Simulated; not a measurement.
# How settings change the result for 2H-MoS2 hexagonal flake, bare edges (36 atoms), part 2 of 2

One fixed geometry of 2H-MoS2 hexagonal flake, bare edges (36 atoms) is solved on a ladder of settings. A setting counts as converged where the r.m.s. difference of forces stays under 1 % of the r.m.s. force.

Kohn-Sham DFT, PBE, PAW (set soft_2), plane waves.

The cell: 12 Mo and 24 S. The main run has no spin polarisation.

So far. Step 5 (Dispersion D4): Forces differ from the reference by 63 meV/Å r.m.s., 8.2 % of their size. Step 6 (Cutoff 600 eV): Forces differ from the reference by 0.36 meV/Å r.m.s., 0.047 % of their size, well within a tolerance of 1 %; the energy by -0.55 meV/atom. It took 12 s and 11 cycles; the reference's time can't be set against it, since the two runs asked for unlike analyses.

**7. All settings compared**

Each row is set against the plane-wave reference (Kohn-Sham DFT, PBE, PAW (set soft_2), plane waves; r.m.s. force component 0.770 eV/Å). Energies are set beside the reference only for runs with its functional, potentials and electron count. Times are for 8 threads of AMD EPYC 9R45, shared host. The reference's time includes ELF and grids, which some other runs skip.

| run | Δ force, r.m.s. (meV/Å) | share of r.m.s. force (%) | Δ energy (meV/atom) | cycles | time | host memory (GiB) |
| --- | --- | --- | --- | --- | --- | --- |
| reference | - | - | - | 11 | 8.4 s | 3.6 |
| cutoff 300 eV | 11.2 | 1.46 | 26.7 | 11 | 5.2 s | 2.4 |
| repeat of the reference | 0.003 | 3.0e-4 | 0 | 11 | 7.8 s | 3.6 |
| dispersion D4 | 63.1 | 8.19 | - | 11 | 7.8 s | 3.6 |
| cutoff 600 eV | 0.364 | 0.0473 | -0.554 | 11 | 12 s | 5.8 |

**8. The reference in detail**

With the settings judged, the reference run is read for its physics.

Neighbours are counted within 3.03 Å (S-Mo).

Length of the force by element and coordination:

| element | coordination | atoms | mean length of the force (eV/Å) | spread | least | most |
| --- | --- | --- | --- | --- | --- | --- |
| Mo | all | 12 | 1.66 | 0.802 | 0.619 | 2.90 |
| Mo | 4 | 6 | 2.41 | 0.251 | 2.13 | 2.90 |
| Mo | 6 | 6 | 0.898 | 0.271 | 0.619 | 1.41 |
| S | all | 24 | 0.912 | 0.375 | 0.151 | 1.52 |
| S | 2 | 12 | 0.933 | 0.211 | 0.557 | 1.39 |
| S | 3 | 12 | 0.891 | 0.486 | 0.151 | 1.52 |

Löwdin charges by element and coordination (they lack the spilled electrons, 0.065 e an atom on average):

| element | coordination | atoms | mean charge (e) | spread | least | most |
| --- | --- | --- | --- | --- | --- | --- |
| Mo | all | 12 | 0.441 | 0.0594 | 0.333 | 0.501 |
| Mo | 4 | 6 | 0.464 | 0.0077 | 0.453 | 0.478 |
| Mo | 6 | 6 | 0.417 | 0.0768 | 0.333 | 0.501 |
| S | all | 24 | -0.123 | 0.0927 | -0.259 | 0.0028 |
| S | 2 | 12 | -0.214 | 0.0188 | -0.259 | -0.177 |
| S | 3 | 12 | -0.0318 | 0.0156 | -0.0618 | 0.0028 |

Density of states as counts of states in windows of 1 eV (from the Fermi level), total and the larger projections:

| from (eV) | to (eV) | total | S p | Mo d | S s |
| --- | --- | --- | --- | --- | --- |
| -18 | -15 | 0.0 | 0.0 | 0.0 | 0.0 |
| -15 | -14 | 2.3 | 0.1 | 0.0 | 1.4 |
| -14 | -13 | 15.1 | 0.4 | 1.1 | 11.9 |
| -13 | -12 | 17.7 | 0.3 | 1.8 | 14.5 |
| -12 | -11 | 12.9 | 0.2 | 1.5 | 11.1 |
| -11 | -7 | 0.0 | 0.0 | 0.0 | 0.0 |
| -7 | -6 | 2.0 | 1.3 | 0.6 | 0.1 |
| -6 | -5 | 21.5 | 13.2 | 6.7 | 0.7 |
| -5 | -4 | 28.9 | 18.0 | 8.4 | 1.2 |
| -4 | -3 | 34.2 | 20.9 | 11.4 | 0.9 |
| -3 | -2 | 35.5 | 23.6 | 10.4 | 0.8 |
| -2 | -1 | 23.4 | 12.5 | 9.9 | 0.3 |
| -1 | 0 | 22.9 | 12.3 | 9.5 | 0.1 |
| 0 | 1 | 30.5 | 8.1 | 19.5 | 0.1 |
| 1 | 2 | 23.9 | 8.3 | 14.2 | 0.2 |

The stored curve holds about 216 of the 312 electrons; the rest, give or take the few that broadening carries across the Fermi level, lie in deeper levels below its range.

The levels nearest the highest filled one (over half full), pooled over k-points and spins:

| level less the highest filled one (eV) | occupation |
| --- | --- |
| -0.360 | 2 |
| -0.309 | 2.00 |
| -0.272 | 2.00 |
| -0.255 | 2.00 |
| -0.0085 | 1.75 |
| 0 | 1.71 |
| 0.196 | 0.21 |
| 0.206 | 0.175 |
| 0.220 | 0.135 |
| 0.335 | 0.014 |
| 0.351 | 0.01 |
| 0.521 | 0 |

ELF in the ab plane at fractional z = 0.378, with atoms of S within 0.2 Å of it. It is the smooth field of the valence electrons, not physical close to the nuclei.

Values, 13 rows by 16 columns, each cell a mean:
```
0.00 0.00 0.00 0.00 0.00 0.00 0.00 0.00 0.00 0.00 0.00 0.00 0.00 0.00 0.00 0.00
0.00 0.00 0.00 0.00 0.00 0.01 0.00 0.01 0.03 0.03 0.00 0.00 0.01 0.00 0.00 0.00
0.00 0.00 0.00 0.01 0.11 0.24 0.12 0.03 0.13 0.12 0.03 0.13 0.24 0.12 0.02 0.00
0.00 0.00 0.00 0.06 0.56 0.71 0.63 0.32 0.65 0.65 0.31 0.64 0.71 0.58 0.07 0.00
0.00 0.01 0.06 0.16 0.33 0.57 0.52 0.21 0.55 0.55 0.20 0.53 0.57 0.33 0.13 0.05
0.00 0.05 0.42 0.79 0.57 0.41 0.55 0.54 0.49 0.51 0.53 0.54 0.43 0.56 0.79 0.39
0.00 0.03 0.24 0.56 0.55 0.30 0.38 0.55 0.34 0.36 0.55 0.37 0.32 0.55 0.56 0.23
0.00 0.00 0.01 0.05 0.43 0.60 0.66 0.33 0.63 0.64 0.32 0.67 0.59 0.43 0.05 0.01
0.00 0.01 0.03 0.07 0.23 0.51 0.46 0.33 0.47 0.46 0.32 0.45 0.53 0.24 0.06 0.03
0.00 0.01 0.02 0.02 0.01 0.16 0.71 0.53 0.54 0.57 0.52 0.70 0.16 0.01 0.02 0.02
0.00 0.00 0.00 0.00 0.01 0.11 0.48 0.63 0.24 0.28 0.66 0.50 0.11 0.01 0.00 0.00
0.00 0.00 0.00 0.00 0.00 0.01 0.03 0.04 0.01 0.01 0.06 0.04 0.01 0.00 0.00 0.00
0.00 0.00 0.00 0.00 0.00 0.00 0.00 0.00 0.00 0.00 0.00 0.00 0.00 0.00 0.00 0.00
```
Columns run along a (16.0 Å, from fractional 0.05 to 0.87 of the cell), rows up along b (19.1 Å). Atoms in or near the plane, at fractional coordinates: S at (0.26, 0.55), S at (0.42, 0.26), S at (0.34, 0.40), S at (0.42, 0.55), S at (0.34, 0.69), S at (0.58, 0.26), S at (0.50, 0.41), S at (0.58, 0.55), S at (0.50, 0.69), S at (0.66, 0.40), S at (0.74, 0.55), S at (0.66, 0.69).

Electrostatic potential energy in the ab plane at fractional z = 0.378, with atoms of S within 0.2 Å of it. With pseudopotentials it is smooth inside the atoms' cores, unlike the true potential.

Ten even steps from '0' (-37 eV) to '9' (2 eV), each cell a mean:
```
99999999999999999999999999999999999999999999
99999999999999999999999999999999999999999999
99999999999999999999999999999999999999999999
99999999999999999999999999999999999999999999
99999999999999999999999999999999999999999999
99999999999999999999999999999999999999999999
99999997322689985224789973225899999999999999
99999984000289961000589850001799999999999999
99999998756899987657899987668999999999999999
99986678999876678999876789999866899999999999
99710005898600016898300038997100069999999999
99852237999742248998521268998421379999999999
99998999988998899888988899889988999999999999
99999986211489974112689872114799999999999999
99999984000279972000589850001799999999999999
99999998767899998778999998678999999999999999
99999999999864578999865689999999999999999999
99999999998500016998301038999999999999999999
99999999999853368999732479999999999999999999
99999999999999999999999999999999999999999999
99999999999999999999999999999999999999999999
99999999999999999999999999999999999999999999
99999999999999999999999999999999999999999999
99999999999999999999999999999999999999999999
```
Columns run along a (16.0 Å, from fractional 0.17 to 0.99 of the cell; values clipped at the 3rd and 97th percentile), rows up along b (19.1 Å). Atoms in or near the plane, at fractional coordinates: S at (0.26, 0.55), S at (0.42, 0.26), S at (0.34, 0.40), S at (0.42, 0.55), S at (0.34, 0.69), S at (0.58, 0.26), S at (0.50, 0.41), S at (0.58, 0.55), S at (0.50, 0.69), S at (0.66, 0.40), S at (0.74, 0.55), S at (0.66, 0.69).

Mean Löwdin charges: Mo +0.44, S -0.12 e (they miss 0.75 % of the electrons, so they add up to more than the cell's charge). Charges this small depend on the projection, at times even in sign.

**9. Structure statistics**

Bonds and neighbours are counted at the geometry of the runs.

Normalised to the volume that the atoms fill. Pair distribution functions g(r), in bins of 0.1 Å:

| r (Å) | total | S-S | S-Mo | Mo-Mo |
| --- | --- | --- | --- | --- |
| 2.25 | 0.00 | 0.00 | 0.00 | 0.00 |
| 2.35 | 4.38 | 0.00 | 9.86 | 0.00 |
| 2.45 | 4.18 | 0.00 | 9.40 | 0.00 |
| 2.55 | 0.00 | 0.00 | 0.00 | 0.00 |
| 2.65 | 0.00 | 0.00 | 0.00 | 0.00 |
| 2.75 | 0.00 | 0.00 | 0.00 | 0.00 |
| 2.85 | 0.00 | 0.00 | 0.00 | 0.00 |
| 2.95 | 0.00 | 0.00 | 0.00 | 0.00 |
| 3.05 | 0.43 | 0.78 | 0.00 | 0.78 |
| 3.15 | 6.18 | 9.85 | 0.00 | 16.20 |
| 3.25 | 0.32 | 0.53 | 0.00 | 0.71 |
| 3.35 | 0.00 | 0.00 | 0.00 | 0.00 |
| 3.45 | 0.00 | 0.00 | 0.00 | 0.00 |
| 3.55 | 0.00 | 0.00 | 0.00 | 0.00 |
| 3.65 | 0.00 | 0.00 | 0.00 | 0.00 |
| 3.75 | 0.00 | 0.00 | 0.00 | 0.00 |
| 3.85 | 0.00 | 0.00 | 0.00 | 0.00 |
| 3.95 | 1.83 | 0.00 | 4.13 | 0.00 |
| 4.05 | 0.35 | 0.00 | 0.80 | 0.00 |
| 4.15 | 0.00 | 0.00 | 0.00 | 0.00 |
| 4.25 | 0.00 | 0.00 | 0.00 | 0.00 |
| 4.35 | 0.13 | 0.29 | 0.00 | 0.00 |
| 4.45 | 1.87 | 4.21 | 0.00 | 0.00 |
| 4.55 | 0.00 | 0.00 | 0.00 | 0.00 |
| 4.65 | 0.00 | 0.00 | 0.00 | 0.00 |
| 4.75 | 0.00 | 0.00 | 0.00 | 0.00 |
| 4.85 | 0.00 | 0.00 | 0.00 | 0.00 |
| 4.95 | 0.00 | 0.00 | 0.00 | 0.00 |
| 5.05 | 1.92 | 0.00 | 4.32 | 0.00 |
| 5.15 | 0.38 | 0.00 | 0.84 | 0.00 |
| 5.25 | 0.00 | 0.00 | 0.00 | 0.00 |
| 5.35 | 0.00 | 0.00 | 0.00 | 0.00 |
| 5.45 | 1.07 | 1.80 | 0.00 | 2.47 |
| 5.55 | 0.16 | 0.06 | 0.00 | 1.21 |
| 5.65 | 0.00 | 0.00 | 0.00 | 0.00 |
| 5.75 | 0.00 | 0.00 | 0.00 | 0.00 |
| 5.85 | 0.00 | 0.00 | 0.00 | 0.00 |
| 5.95 | 0.00 | 0.00 | 0.00 | 0.00 |
| 6.05 | 0.00 | 0.00 | 0.00 | 0.00 |
| 6.15 | 0.00 | 0.00 | 0.00 | 0.00 |
| 6.25 | 0.54 | 1.17 | 0.00 | 0.19 |
| 6.35 | 0.82 | 1.34 | 0.00 | 2.02 |
| 6.45 | 0.00 | 0.00 | 0.00 | 0.00 |
| 6.55 | 0.00 | 0.00 | 0.00 | 0.00 |

Bonds by pair of elements; cutoffs follow the first minimum of g(r), held within bounds set by covalent radii, and pairs that aren't listed don't count as bonded:

| pair A-B | cutoff (Å) | bonds | mean length (Å) | spread (Å) | shortest (Å) | B about A | A about B |
| --- | --- | --- | --- | --- | --- | --- | --- |
| S-Mo | 3.03 | 60 | 2.40 | 0.029 | 2.33 | 2.5 | 5 |

How many atoms have how many bonded neighbours:

| element | mean | 2 | 3 | 4 | 6 |
| --- | --- | --- | --- | --- | --- |
| Mo | 5 | 0 | 0 | 6 | 6 |
| S | 2.5 | 12 | 12 | 0 | 0 |

Bond angles (no mean is given where the spread exceeds 20°):

| angle | count | mean (°) | spread (°) |
| --- | --- | --- | --- |
| S-Mo-S | 126 | - | - |
| Mo-S-Mo | 48 | 82.5 | 0.9 |

Bond length by coordination (bonds to H left out):

| element | coordination | atoms | mean bond length (Å) |
| --- | --- | --- | --- |
| Mo | 4 | 6 | 2.40 |
| Mo | 6 | 6 | 2.4 |
| S | 2 | 12 | 2.40 |
| S | 3 | 12 | 2.40 |

First main peaks of g(r), for some of the pairs, lie near 3.15 Å (S-S), 2.40 Å (S-Mo) and 3.17 Å (Mo-Mo). With the cutoffs above, 50 % of Mo atoms have 4 and as many 6 and 50 % of S atoms have 2 and as many 3 bonded neighbours.

The surroundings of Mo25, which bears the longest force, nearest first, numbered as they follow in the input and with coordinates relative to it.

| atom | x | y | z | distance (Å) | bonds | Löwdin charge (e) | Fx | Fy | Fz (eV/Å) |
| --- | --- | --- | --- | --- | --- | --- | --- | --- | --- |
| Mo25 | 0.00 | 0.00 | 0.00 | 0.00 | 4 | 0.48 | -0.20 | -2.89 | -0.06 |
| S36 | 1.57 | -0.95 | -1.57 | 2.41 | 2 | -0.22 | -0.62 | 0.58 | 0.79 |
| S26 | -1.57 | -0.95 | 1.60 | 2.43 | 3 | -0.06 | -0.04 | 1.32 | -0.76 |
| S35 | 1.55 | -0.99 | 1.59 | 2.44 | 2 | -0.19 | -0.47 | 0.95 | -0.52 |
| S27 | -1.61 | -0.96 | -1.56 | 2.44 | 3 | -0.04 | 0.29 | 1.35 | 0.55 |
| Mo32 | 1.56 | -2.74 | 0.03 | 3.15 | 6 | 0.50 | 0.65 | -0.32 | -0.38 |
| Mo22 | -1.58 | -2.76 | 0.00 | 3.18 | 6 | 0.34 | -0.38 | -0.35 | 0.42 |
| Mo13 | -3.21 | -0.07 | 0.01 | 3.21 | 4 | 0.47 | 0.48 | -2.04 | 0.38 |
| S23 | -0.05 | -3.67 | 1.56 | 3.99 | 3 | -0.02 | 0.24 | -0.22 | 0.33 |
| S24 | -0.04 | -3.72 | -1.53 | 4.03 | 3 | -0.03 | 0.36 | 0.34 | -0.21 |
| S15 | -4.73 | -0.95 | -1.52 | 5.06 | 2 | -0.18 | 0.16 | 0.52 | 0.10 |
| S12 | -3.16 | -3.69 | -1.50 | 5.08 | 3 | -0.02 | -0.27 | 0.20 | -0.55 |
| S11 | -3.17 | -3.66 | 1.59 | 5.09 | 3 | -0.04 | 0.01 | -0.14 | -0.06 |
| S34 | 3.13 | -3.72 | -1.54 | 5.10 | 2 | -0.21 | 0.16 | -0.51 | 0.52 |
| S33 | 3.14 | -3.71 | 1.60 | 5.12 | 2 | -0.22 | 0.05 | -0.58 | -0.65 |
| S14 | -4.76 | -0.97 | 1.60 | 5.12 | 2 | -0.21 | 0.50 | 0.64 | -0.47 |

The column of bonds counts only the pairs S-Mo within 3.03 Å; other neighbours, such as metal atoms beside each other in a compound, aren't counted, and periodic images can show an atom twice.

**10. What came out**

| Quantity | Value |
| --- | --- |
| free energy per atom | -2253.5441 eV/atom |
| r.m.s. force component | 0.7698 eV/Å |
| wall time of the 5 DFT runs | 42 s |

**Reading.** Tightening the reference moves its forces by 0.047 % with a cutoff of 600 eV, within the tolerance. Of the other numerical variants, cutoff 300 eV (1.5 %) lies over 1 %. The change to dispersion D4 moves the forces by 63 meV/Å r.m.s. (8.2 %).

Levels near the Fermi energy are neither full nor empty under the smearing, so no gap is quoted. With the cutoffs above, 50 % of Mo atoms have 4 and as many 6 and 50 % of S atoms have 2 and as many 3 bonded neighbours.

What to keep in mind: The geometry was built by rule, was displaced at random and isn't relaxed at this level: its force components are 0.77 eV/Å r.m.s.

[Logs are printed without paths, hosts, clocks, repeated set-up lines and the standing remarks that a program may print on its own settings, such as how far it seeks lower states.]

[Hosts, paths, dates, database ids (printed as entryN), source tags and the programs' standing remarks are cut or masked in the printed files.]
